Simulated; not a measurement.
**What ScIr3C (Pm-3m) distorts into**

Wanted: the energy along a soft mode of ScIr3C (Pm-3m) and the structure at the end.

Main program and level: unnamed code; DFT PBEsol, scalar-relativistic, plane waves, PAW; PAW set soft_1.

## (1) The starting structure

It takes space group Pm-3m (No. 221, cubic). The conventional cell has a = 4.585 Å, b = 4.585 Å, c = 4.585 Å, α = 90.00°, β = 90.00°, γ = 90.00°. Nearest to Sc lie 6 Ir at 2.29 Å. Nearest to Ir lie 2 Sc at 2.29 Å. Nearest to C lie 12 Ir at 3.24 Å. Farther neighbours are not listed.

## (2) The dispersion

The cell comes from relaxations at this level that are not shown. Stability and thermal properties need the whole zone. Linear response on a 4×4×4 q mesh gives force constants as far as a supercell of that size would.

The input, input.yaml:

```yaml
crystal:
  lattice:
    - [4.5845517381, 0.0, 0.0]
    - [0.0, 4.5845517381, 0.0]
    - [0.0, 0.0, 4.5845517381]
  atoms:
    - { symbol: Sc, position: [0.0, 0.0, 0.0] }
    - { symbol: Ir, position: [0.5, 0.0, 0.0] }
    - { symbol: Ir, position: [0.0, 0.5, 0.0] }
    - { symbol: Ir, position: [0.0, 0.0, 0.5] }
    - { symbol: C, position: [0.5, 0.5, 0.5] }
kpoints:
  mp_grid: { grid: [8, 8, 8] }
hamiltonian:
  xc: pbesol
  pseudopotentials: { kind: paw, paw: { folder: soft_1 }, xc_functional: pbe }
scf:
  occupations: { method: methfessel_paxton, width: 0.2 }
output:
  eigenvalues: true
phonons:
  method: dfpt
  qmesh: [4, 4, 4]
  temperatures: { t_max: 1000, t_step: 50 }
  qpath:
    path:
      - [[0.0, 0.0, 0.0], [0.0, 0.5, 0.0], [0.5, 0.5, 0.0], [0.0, 0.0, 0.0], [0.5, 0.5, 0.5], [0.0, 0.5, 0.0]]
      - [[0.5, 0.5, 0.5], [0.5, 0.5, 0.0]]
    npoints: 10
```

The run is started by

```bash
> dft run input.yaml --threads 4 --pin off --max-ram 10240MiB --backend cpu --events-out ev --progress --plain --runs-dir out
```

Numbers of over 12 decimals in the logs are rounded to 6 here.

Output:

```text
Engine: dft, x86_64-unknown-linux-gnu
Pseudopotentials: kind: paw
Pseudopotential: Sc, paw, valence charge 11, recommended cutoff 420 eV (normal), soft_1/Sc.paw
Pseudopotential: Ir, paw, valence charge 17, recommended cutoff 420 eV (normal), soft_1/Ir.paw
Pseudopotential: C, paw, valence charge 4, recommended cutoff 420 eV (normal), soft_1/C.paw
Functional definition: PBEsol
  exchange = pbesol_x
  correlation = pbesol_c
Crystal: 5 atoms, lattice volume = 96.359 Å³
Basis set: ecut = 420 eV, 1863 PW (Γ), exchange–correlation on 64×64×64 points (8 copies of the dense FFT grid, shifted against one another)
Bands: 40, of which v1, the nominal top of the filled ones, is band 33 counted from 1 (32 counted from 0)
Symmetry: 48 space group operations
k-points: 35 of 512
Non-local potential: Sc, projectors of the file, l = 0: 3, l = 1: 2, l = 2: 3, l = 3: 1
Non-local potential: Ir, projectors of the file, l = 0: 3, l = 1: 2, l = 2: 2, l = 3: 1
Non-local potential: C, projectors of the file, l = 0: 2, l = 1: 2, l = 2: 1
PAW form: soft (Blöchl's): semilocal exchange-correlation on the pseudo side does not see the compensation charge
PAW frozen core: Sc, regenerated for the run's functional, and the local potential with it (the file was generated under x = pbe(κ = 0.804, μ = 0.219515), c = pbe(β = 0.066725))
PAW frozen core: Ir, regenerated for the run's functional, and the local potential with it (the file was generated under x = pbe(κ = 0.804, μ = 0.219515), c = pbe(β = 0.066725))
PAW frozen core: C, regenerated for the run's functional, and the local potential with it (the file was generated under x = pbe(κ = 0.804, μ = 0.219515), c = pbe(β = 0.066725))
PAW one-centre angular grid: Sc, 590 points (default); XC on 64 Gauss nodes
PAW one-centre angular grid: Ir, 590 points (default); XC on 64 Gauss nodes
PAW one-centre angular grid: C, 110 points (default); XC on 64 Gauss nodes
Initial density: superposition of atomic densities (chi_scale 0.1, normalization cell), built separately for each of the 2 bonded fragments (scf.initial_density.interfragment_charge_transfer: auto; true builds it for the cell as a whole; a typed value also counts as a typed key of the start: scf.initial_density.chi_scale says what that changes, if anything)
Initial wavefunctions: pseudopotential atomic-orbital guess
Functional: x = pbesol(κ = 0.804, μ = 0.123457), c = pbesol(β = 0.046)
SCF iter   1: F=—  HF=-37750.698759 eV  |F-HF|=—  |Δ(HF+E_count)|=         —  Δρ=1.33e-1  dr2=4.49e1  ethr=3.10e-3  ⟨swp⟩=4.9  Hψ=4571  notcnv=0
preconditioner: auto → Kerker (q_TF=auto, 2.562 Å⁻¹)  [metal: Δε(μ)=0.012 eV  Ē_g=4.388 eV  σ=0.200 eV  W_gap=0.05  n_scr=26 (ndim 8)  ℏωp=22.1 eV  f_vac=0.000  D(μ)=7.45/eV (n_scr^D=80)]
SCF iter   2: F=—  HF=-37746.247058 eV  |F-HF|=—  |Δ(HF+E_count)|=    4.45e0  S|Δr|=    0.00e0  Δρ=6.99e-2  dr2=1.39e1  ethr=3.10e-3  ⟨swp⟩=6.0  Hψ=8567  notcnv=0
automatic band count: the SCF goes on with 47 bands, as 40 were too few: they end inside the smearing window of the response
SCF iter   3: F=—  HF=-37744.337720 eV  |F-HF|=—  |Δ(HF+E_count)|=    1.91e0  S|Δr|=    0.00e0  Δρ=4.87e-2  dr2=4.23e0  ethr=3.10e-3  ⟨swp⟩=2.3  Hψ=2779  notcnv=0  defer=157
SCF iter   4: F=—  HF=-37743.995532 eV  |F-HF|=—  |Δ(HF+E_count)|=   3.42e-1  S|Δr|=    0.00e0  Δρ=2.91e-2  dr2=1.53e0  ethr=3.10e-3  ⟨swp⟩=1.9  Hψ=2032  notcnv=0  defer=113
SCF iter   5: F=—  HF=-37743.774081 eV  |F-HF|=—  |Δ(HF+E_count)|=   2.21e-1  S|Δr|=    0.00e0  Δρ=7.48e-3  dr2=9.10e-2  ethr=2.31e-3  ⟨swp⟩=2.0  Hψ=2191  notcnv=0  defer=113
SCF iter   6: F=—  HF=-37743.761106 eV  |F-HF|=—  |Δ(HF+E_count)|=   1.30e-2  S|Δr|=    0.00e0  Δρ=1.08e-3  dr2=1.19e-3  ethr=1.38e-4  ⟨swp⟩=1.6  Hψ=1766  notcnv=0  defer=112
SCF iter   7: F=—  HF=-37743.761392 eV  |F-HF|=—  |Δ(HF+E_count)|=   2.86e-4  S|Δr|=    0.00e0  Δρ=8.47e-4  dr2=1.42e-3  ethr=1.81e-6  ⟨swp⟩=2.1  Hψ=2184  notcnv=0  defer=112
SCF iter   8: F=—  HF=-37743.761255 eV  |F-HF|=—  |Δ(HF+E_count)|=   1.37e-4  S|Δr|=    0.00e0  Δρ=4.13e-4  dr2=3.34e-4  ethr=1.81e-6  ⟨swp⟩=1.3  Hψ=1537  notcnv=0  defer=112
SCF iter   9: F=—  HF=-37743.761214 eV  |F-HF|=—  |Δ(HF+E_count)|=   4.13e-5  S|Δr|=    0.00e0  Δρ=2.31e-5  dr2=7.06e-7  ethr=5.06e-7  ⟨swp⟩=1.5  Hψ=1551  notcnv=0  defer=112
SCF iter  10: F=—  HF=-37743.761219 eV  |F-HF|=—  |Δ(HF+E_count)|=   5.66e-6  S|Δr|=    0.00e0  Δρ=5.00e-6  dr2=2.35e-8  ethr=1.07e-9  ⟨swp⟩=2.1  Hψ=2181  notcnv=0  defer=112
SCF iter  11: F=—  HF=-37743.761219 eV  |F-HF|=—  |Δ(HF+E_count)|=  3.64e-10  S|Δr|=    0.00e0  Δρ=1.42e-6  dr2=2.33e-9  ethr=3.55e-11  ⟨swp⟩=2.0  Hψ=2131  notcnv=0  defer=112
SCF iter  12: F=—  HF=-37743.761219 eV  |F-HF|=—  |Δ(HF+E_count)|=  1.16e-10  S|Δr|=    0.00e0  Δρ=3.93e-7  dr2=1.48e-10  ethr=3.54e-12  ⟨swp⟩=2.0  Hψ=2165  notcnv=0  defer=112
SCF iter  13: F=-37743.761219 eV  HF=-37743.761219 eV  |F-HF|=7.28e-12  |Δ(HF+E_count)|=  7.28e-12  S|Δr|=    0.00e0  Δρ=7.76e-8  dr2=6.93e-12  ethr=1.00e-12  ⟨swp⟩=10.4  Hψ=7848  notcnv=0
SCF 1 converged in 13 iterations: F = -37743.761219 eV  dr2 = 6.93e-12
  greatest PAW one-centre occupation: 1.000 electrons in one spin orbital (limit 2), on the Ir atom at site 3 (counted from 0), in its partial waves of l = 0
Initial density: read from a saved state, or passed on in memory by an earlier SCF of this step, an earlier step, the calling program or the single point that the run made first
iter 1 solved again at ethr=3.41e-7 eV; its pass at ethr=3.10e-3 eV (dr2=2.25e-4 eV) is discarded
SCF iter   1: F=—  HF=-37743.761221 eV  |F-HF|=—  |Δ(HF+E_count)|=         —  Δρ=1.27e-6  dr2=1.23e-9  ethr=3.41e-7  ⟨swp⟩=3.0  Hψ=8021  notcnv=0
eigensolver tolerance schedule: the retry pair's looser diagonalisation over-reported the residual by 182475.45 of it (diagonalisation noise at an unbounded share of the residual, at the tolerance the schedule requests for it); recorded, not acted on — ethr = c·dr2/N_el stays at c = 1.0e-1
preconditioner: auto → Kerker (q_TF=auto, 2.562 Å⁻¹)  [metal: Δε(μ)=0.019 eV  Ē_g=4.335 eV  σ=0.200 eV  W_gap=0.08  n_scr=26 (ndim 8)  ℏωp=22.1 eV  f_vac=0.000  D(μ)=6.72/eV (n_scr^D=80)]
SCF iter   2: F=—  HF=-37743.761219 eV  |F-HF|=—  |Δ(HF+E_count)|=   2.22e-6  S|Δr|=    0.00e0  Δρ=7.76e-7  dr2=3.34e-10  ethr=1.87e-12  ⟨swp⟩=3.5  Hψ=3760  notcnv=0
SCF iter   3: F=—  HF=-37743.761219 eV  |F-HF|=—  |Δ(HF+E_count)|=  5.09e-11  S|Δr|=    0.00e0  Δρ=4.75e-7  dr2=1.45e-10  ethr=1.00e-12  ⟨swp⟩=1.0  Hψ=1400  notcnv=0
SCF iter   4: F=—  HF=-37743.761219 eV  |F-HF|=—  |Δ(HF+E_count)|=  3.64e-11  S|Δr|=    0.00e0  Δρ=2.36e-7  dr2=4.44e-11  ethr=1.00e-12  ⟨swp⟩=1.0  Hψ=1400  notcnv=0
SCF iter   5: F=-37743.761219 eV  HF=-37743.761219 eV  |F-HF|=1.46e-11  |Δ(HF+E_count)|=    0.00e0  S|Δr|=    0.00e0  Δρ=1.09e-7  dr2=9.70e-12  ethr=1.00e-12  ⟨swp⟩=1.1  Hψ=2961  notcnv=0
SCF 2 converged in 5 iterations: F = -37743.761219 eV  dr2 = 9.70e-12
phonons: the bands overlap, so this run is a metal and interpolates without the dipole-dipole term. If the crystal is really an insulator or semiconductor, its LO-TO splitting is missing
NSCF: frozen V_eff on 35 k-points
NSCF: frozen V_eff on 125 k-points
DFPT response loops at q = (0, 0, 0) (fractional): preconditioner auto → Kerker (q_TF=auto, 2.562 Å⁻¹) (partly filled bands, converged f_vac=0.000); β = 1.00, the filter's whole step (`scf.mixing.beta` (0.50) is not read by the response loops under this deck's `scf.mixing.preconditioner`; to damp them name `kerker` or `kerker_dos`, under which they read `scf.mixing.beta`, and type it under 1.00, their step now; both keys bind the ground state too); Broyden in place of MSR1
NSCF: frozen V_eff on 400 k-points
DFPT response loops at q = (0, 0, 0.25) (fractional): mixed as the last ones told, above
NSCF: frozen V_eff on 250 k-points
DFPT response loops at q = (0, 0, -0.5) (fractional): mixed as the last ones told, above
NSCF: frozen V_eff on 640 k-points
DFPT response loops at q = (0, 0.25, 0.25) (fractional): mixed as the last ones told, above
NSCF: frozen V_eff on 400 k-points
DFPT response loops at q = (0, 0.25, -0.5) (fractional): mixed as the last ones told, above
NSCF: frozen V_eff on 250 k-points
DFPT response loops at q = (0, -0.5, -0.5) (fractional): mixed as the last ones told, above
NSCF: frozen V_eff on 1024 k-points
DFPT response loops at q = (0.25, 0.25, 0.25) (fractional): mixed as the last ones told, above
NSCF: frozen V_eff on 640 k-points
DFPT response loops at q = (0.25, 0.25, -0.5) (fractional): mixed as the last ones told, above
NSCF: frozen V_eff on 400 k-points
DFPT response loops at q = (0.25, -0.5, -0.5) (fractional): mixed as the last ones told, above
NSCF: frozen V_eff on 250 k-points
DFPT response loops at q = (-0.5, -0.5, -0.5) (fractional): mixed as the last ones told, above
SCF converged after 13 iterations
Stability not checked: this state was not tested for a lower state beside it, because cold or Methfessel-Paxton smearing, or corrected tetrahedra, fill the levels in a way that the test cannot read (fill_not_monotonic; see scf.lower_state_search)
Free energy (F): -37743.761219 eV
Harris-Foulkes:  -37743.761219 eV  (|F-HF|=7.28e-12)
Internal energy: -37743.758062 eV  (E = F + TS)
E sigma→0 (E₀):  -37743.760430 eV
Entropy (-TS):   -0.003157 eV (-0.631 meV/atom)
Fermi energy:    12.038076 eV
--- Per-component energies (eV) ---
  E_band       = -955.083514
  E_kinetic    = 1914.233617
  E_local      = -7203.380043  (includes V_loc(G=0)·N_el)
  E_nonlocal   = 757.833554
  E_hartree    = 2764.601596
  E_xc         = -808.378570
  E_vxc        = -917.887520  (∫ρ·V_xc dr)
  E_paw        = -28456.535101  (= ΣΔE_a)
  E_vpaw       = -1035.087295  (= ΣTr[D̂ρ^β])
  E_aug_tail   = 0.001139  (compensation charges beyond the density's cutoff)
  E_ewald      = -6713.080425
  E_core_change = 0.946170  (= ΣΔE_core)
  E_smearing   = -0.003157  (= −TS)
  E_closure    = 0.000000  (closes the sum)
  Σ components = -37743.761219   (vs F -37743.761219, Δ=0.00e0)
--- Band table (eV; the first three rows and the last of 35) ---
  k-point 0: bands = [... 29 lower, 11.2721, 11.2721, 11.2721, 12.2565, 12.2565, 12.2565, 12.4898, 14.8396, ... 10 higher]
  k-point 1: bands = [... 29 lower, 11.4685, 11.6482, 11.6482, 12.1851, 12.1851, 12.2567, 12.3986, 14.5191, ... 10 higher]
  k-point 2: bands = [... 29 lower, 11.4352, 11.4352, 11.5985, 12.1271, 12.2571, 12.4354, 12.4354, 14.0850, ... 10 higher]
  k-point 34: bands = [... 29 lower, 11.1580, 11.7005, 11.7005, 12.2317, 12.2317, 12.2317, 13.6557, 14.1998, ... 10 higher]
--- Phonons (Γ-DFPT): 4 representative perturbations + reference (Σ response iterations 15) ---
  ASR residual: 5.163e-5 → 0.000e0 eV/Å²; symmetrization residual: 1.268e-6 eV/Å²
  ASR residual per site (eV/Å²): 2.70e-5 5.16e-5 5.16e-5 5.16e-5 4.03e-7
  Γ frequencies (cm⁻¹): -340.40 -340.40 -340.40 -133.54 -133.54 -133.54 -90.68 -90.68 -90.68 0.00 0.00 0.00 402.29 402.29 402.29
--- Phonons (arbitrary-q DFPT): 10 irreducible q on the 4×4×4 mesh ---
  q = [0.0000, 0.0000, 0.0000] (star 1, of the zone-centre solve; hermiticity 9.84e-8, symmetrization 6.31e-13): -340.40 -340.40 -340.40 -133.54 -133.54 -133.54 -90.68 -90.68 -90.68 -0.00 -0.00 0.00 402.29 402.29 402.29
  q = [0.0000, 0.0000, 0.2500] (star 6, 9 solved perturbations in 1560 linear systems a pass and spin channel, the states on 200 of 512 k-point pairs; hermiticity 1.10e-7, symmetrization 4.80e-13): -329.05 -329.05 -315.32 -132.85 -132.85 -108.64 -94.10 -91.16 -91.16 -42.18 -42.18 108.32 377.29 399.74 399.74
  q = [0.0000, 0.0000, -0.5000] (star 3, 9 solved perturbations in 975 linear systems a pass and spin channel, the states on 125 of 512 k-point pairs; hermiticity 1.60e-7, symmetrization 9.19e-9): -322.63 -322.63 -282.93 -133.56 -133.56 -102.85 -93.71 -93.71 -92.21 -62.45 -62.45 172.56 365.64 398.14 398.14
  q = [0.0000, 0.2500, 0.2500] (star 12, 9 solved perturbations in 2460 linear systems a pass and spin channel, the states on 320 of 512 k-point pairs; hermiticity 9.55e-8, symmetrization 8.49e-14): -331.10 -319.97 -307.96 -130.90 -106.07 -102.67 -93.12 -90.65 -89.75 -61.65 98.88 103.58 379.44 380.15 397.48
  q = [0.0000, 0.2500, -0.5000] (star 12, 15 solved perturbations on 200 of 512 k-point pairs; hermiticity 2.26e-7, symmetrization 1.13e-7): -325.74 -313.03 -301.75 -130.63 -100.09 -98.95 -95.53 -88.12 -83.64 -79.19 91.91 176.07 359.49 380.25 395.70
  q = [0.0000, -0.5000, -0.5000] (star 3, 9 solved perturbations in 975 linear systems a pass and spin channel, the states on 125 of 512 k-point pairs; hermiticity 1.27e-7, symmetrization 3.75e-9): -321.96 -321.96 -301.97 -129.02 -97.34 -97.34 -92.37 -92.37 -86.92 -77.27 177.24 181.31 357.09 357.09 393.99
  q = [0.2500, 0.2500, 0.2500] (star 8, 4 solved perturbations in 1376 linear systems a pass and spin channel, the states on 512 of 512 k-point pairs; hermiticity 7.27e-8, symmetrization 3.70e-13): -332.78 -332.78 -297.98 -102.73 -98.19 -98.19 -88.97 -88.00 -88.00 91.65 91.65 95.95 379.06 381.71 381.71
  q = [0.2500, 0.2500, -0.5000] (star 12, 9 solved perturbations in 2460 linear systems a pass and spin channel, the states on 320 of 512 k-point pairs; hermiticity 2.51e-7, symmetrization 3.01e-8): -335.79 -313.63 -313.31 -97.87 -93.26 -90.83 -87.10 -86.63 -79.96 81.09 82.66 178.86 354.14 379.53 381.68
  q = [0.2500, -0.5000, -0.5000] (star 6, 9 solved perturbations in 1560 linear systems a pass and spin channel, the states on 200 of 512 k-point pairs; hermiticity 2.56e-7, symmetrization 4.27e-8): -327.49 -327.49 -323.72 -89.87 -89.87 -82.23 -82.23 -79.51 -77.12 66.25 179.64 183.28 351.01 351.01 380.20
  q = [-0.5000, -0.5000, -0.5000] (star 1, 4 solved perturbations in 350 linear systems a pass and spin channel, the states on 125 of 512 k-point pairs; hermiticity 5.40e-8, symmetrization 2.70e-8): -336.91 -336.91 -336.91 -80.40 -80.40 -80.40 -69.54 -69.54 -69.54 183.08 183.08 185.38 347.09 347.09 347.09
  sum rule: each row above includes the acoustic sum rule's correction from the zone centre's row sums; it moved no ω² by more than (0.40 cm⁻¹)²
  mesh force constants: q→R imaginary residual 4.20e-19; ASR residual 5.163e-5 → 0.000e0 eV/Å²; symmetrization residual 1.954e-14 eV/Å²
  interpolated dispersion: 62 rows × 15 modes
  density of states and harmonic sums: on the 16×16×16 q-mesh, interpolated from the force constants of a 4×4×4 supercell (no non-analytic term)
  largest difference from the sums on the solved wave vectors: F 1.78e-2 eV, S 3.21e-5 and C_V 1.43e-5 eV/K
  zero-point energy: 0.086298 eV/cell   skipped modes (ω ≤ 0): 1638, of them read as no rigid motion or as one in doubt: 1635 (9.915e0 modes/cell left out, lowest -340.40 cm⁻¹)   left out of the sums: 6.61e-1 of the cell's modes: C_V's classical limit lies that fraction below 3 k_B per atom; for a crystal, a wire or a layer, F and S can be off by more, and a phonons.interpolated_qmesh denser along its periods is the remedy for the sampling
```

Run time: 21 min. Hardware: 4 threads of Intel Xeon Platinum 8488C (Sapphire Rapids), shared host; peak memory 4.5 GiB.

The column dr2 measures how far the density is from self-consistency, as an energy; F and HF (Harris–Foulkes) agree once it is small.

This step gave:

```yaml
volume_per_atom: 19.27 Å³
gap_on_the_k_mesh: 0 eV
sum_rule_residual_before_enforcement: 5.16e-5 eV/Å²
lowest_frequency_on_the_path: -340.4 cm⁻¹
point_group: m-3m
highest_frequency_on_the_path_or_at_a_solved_wavevector: 402.3 cm⁻¹
highest_optical_mode_at_the_zone_centre_no_lo_to_term: 402.3 cm⁻¹
lowest_optical_zone_centre_mode: -340.4 cm⁻¹
lowest_mode_on_the_q_mesh_acoustic_modes_at_gamma_apart: -340.4 cm⁻¹
```

Frequencies (cm⁻¹) solved at each irreducible wavevector; negative means imaginary. Frequencies by wavevector, by row:

```
q in reciprocal lattice units  star  mode 1  mode 2  mode 3  mode 4  mode 13  mode 14  mode 15
                        0 0 0     1  -340.4  -340.4  -340.4  -133.5    402.3    402.3    402.3
                     0 0 0.25     6  -329.1  -329.1  -315.3  -132.8    377.3    399.7    399.7
                     0 0 -0.5     3  -322.6  -322.6  -282.9  -133.6    365.6    398.1    398.1
                  0 0.25 0.25    12  -331.1    -320    -308  -130.9    379.4    380.1    397.5
                  0 0.25 -0.5    12  -325.7    -313  -301.8  -130.6    359.5    380.2    395.7
                  0 -0.5 -0.5     3    -322    -322    -302    -129    357.1    357.1      394
               0.25 0.25 0.25     8  -332.8  -332.8    -298  -102.7    379.1    381.7    381.7
               0.25 0.25 -0.5    12  -335.8  -313.6  -313.3   -97.9    354.1    379.5    381.7
               0.25 -0.5 -0.5     6  -327.5  -327.5  -323.7   -89.9      351      351    380.2
               -0.5 -0.5 -0.5     1  -336.9  -336.9  -336.9   -80.4    347.1    347.1    347.1
```

Interpolated from a 4×4×4 q mesh. Phonon branches along the path, in cm⁻¹:

```
    point  branch 1  branch 2  branch 3  branch 4  branch 12  branch 13  branch 14  branch 15
        Γ      -340      -340      -340      -134          0        402        402        402
  halfway      -329      -329      -315      -133        108        377        400        400
        X      -323      -323      -283      -134        173        366        398        398
  halfway      -326      -313      -302      -131        176        360        380        396
        M      -322      -322      -302      -129        181        357        357        394
  halfway      -331      -320      -308      -131        104        379        380        398
        Γ      -340      -340      -340      -134          0        402        402        402
  halfway      -333      -333      -298      -103         96        379        382        382
        R      -337      -337      -337       -80        185        347        347        347
  halfway      -336      -314      -313       -98        179        354        380        382
        X      -323      -323      -283      -134        173        366        398        398
jump to R      -337      -337      -337       -80        185        347        347        347
  halfway      -328      -328      -324       -90        183        351        351        380
        M      -322      -322      -302      -129        181        357        357        394
```

Symmetry leaves 10 wavevectors to solve. The lowest mode among them, the acoustic zeros apart, lies at Γ and is imaginary, 340.4i cm⁻¹, so the energy falls along it.

## (3) The mode frozen in, largest atomic shift 0 Å

The mode followed lies at Γ with frequency 340.4i cm⁻¹ and is 3-fold degenerate, the softest among the wavevectors solved. At small amplitude the distorted cell has space group no. 99 by a symmetry search on the positions. The undistorted cell that holds it gives the zero of energy on the same k mesh.

input.yaml, the sections that differ from step 2:

```yaml
output:
  forces: true
  stress: true
  eigenvalues: true
# crystal, kpoints, hamiltonian, scf: as in step 2
# phonons: removed
```

Output:

```text
[...]
Crystal: 5 atoms, lattice volume = 96.359 Å³
Basis set: ecut = 420 eV, 1863 PW (Γ), exchange–correlation on 64×64×64 points (8 copies of the dense FFT grid, shifted against one another)
Bands: 40, of which v1, the nominal top of the filled ones, is band 33 counted from 1 (32 counted from 0)
Symmetry: 48 space group operations
[...]
k-points: 35 of 512
[...]
k-point 0: bands = [... 29 lower, 11.2721, 11.2721, 11.2721, 12.2565, 12.2565, 12.2565, 12.4898, 14.8396, ... 3 higher]
  k-point 1: bands = [... 29 lower, 11.4685, 11.6482, 11.6482, 12.1851, 12.1851, 12.2567, 12.3986, 14.5190, ... 3 higher]
  k-point 2: bands = [... 29 lower, 11.4352, 11.4352, 11.5985, 12.1271, 12.2571, 12.4353, 12.4353, 14.0849, ... 3 higher]
  k-point 34: bands = [... 29 lower, 11.1580, 11.7005, 11.7005, 12.2317, 12.2317, 12.2317, 13.6557, 14.1997, ... 3 higher]
[key lines of the parts left out:]
SCF converged after 10 iterations
Free energy (F): -37743.761219 eV
Fermi energy:    12.038049 eV
P = ⅓ Tr σ = 0.0066 GPa (0.066 kbar)
```

Elapsed: 2.4 s, on 4 threads; peak memory 0.49 GiB; 8.2 s of CPU time.

This step gave:

| Property | Result |
| --- | --- |
| pressure | 0.006550 GPa |
| energy from the undistorted cell | 0 meV/atom |

The run ends at a pressure of 0.01 GPa.

(Part 1 of 3 ends here.)

[Logs are printed without paths, hosts, clocks, repeated set-up lines and the standing remarks that a program may print on its own settings, such as how far it seeks lower states.]

[Hosts, paths, dates, database ids (printed as entryN), source tags and the programs' standing remarks are cut or masked in the printed files.]
